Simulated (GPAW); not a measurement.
# Polarising alpha-Al2Se3 ferroelectric layer monolayer with a field along the normal

The dipole of the cell at several fields, atoms fixed. What does the strongest field give, and what length does the slope stand for?

How it was computed: GPAW 26.7.0, plane waves (400 eV), PAW setups, PBE, 9×9 mesh, a dipole layer in the vacuum; geometry relaxed without an applied field with GPAW. The cell's area is 12.44 Å², and e/ε0 = 180.95 V Å.

Results, with one row withheld:

| field (V/Å) | dipole (e Å) |
| --- | --- |
| −0.2 | −0.2306 |
| −0.1 | −0.1756 |
| −0.05 | −0.1482 |
| 0.05 | −0.0932 |
| 0.1 | −0.0656 |
| 0.2 | −0.0106 |
| 0.3 | ? |

Q: What is the dipole at 0.3 V/Å?

A: A line through the 6 points has the slope α = 0.550 e Å per V/Å and the intercept p₀ = −0.1206 e Å (r.m.s. residual 4.7e−05). At 0.3 V/Å it gives p = −0.1206 + 0.550 × 0.3 = 0.0444 e Å; the run gives 0.0446 e Å, so the response stays linear to 0.2 % of the induced part. Dividing by ε0 and the area: α/(ε0 A) = 0.550 × 180.95 / 12.44 = 8.00 Å, against 6.27 Å between the outer nuclei. For a gapped layer this length is t(1 − 1/ε), so it fixes ε only once a thickness t is chosen.

Caveats: This is the electronic response alone; ions that move would add to it in polar layers. No run was spin-polarised, so magnetic states weren't tested. Layers with unlike faces were relaxed with their cell in a fully periodic cell without the dipole layer, so their atoms felt a small spurious field.

Wall times in the study that this comes from, which may hold more runs than are used here (GPAW, PBE, Al2Se3, 5 atoms, k-mesh 9×9), all on 1 thread of Intel Xeon Platinum 8488C (Sapphire Rapids), shared host:

| run | cutoff | runs | wall time |
| --- | --- | --- | --- |
| relaxation | 600 eV | 1 | 7.8 min |
| whole script | 400 eV | 8 | 23 to 59 s each |
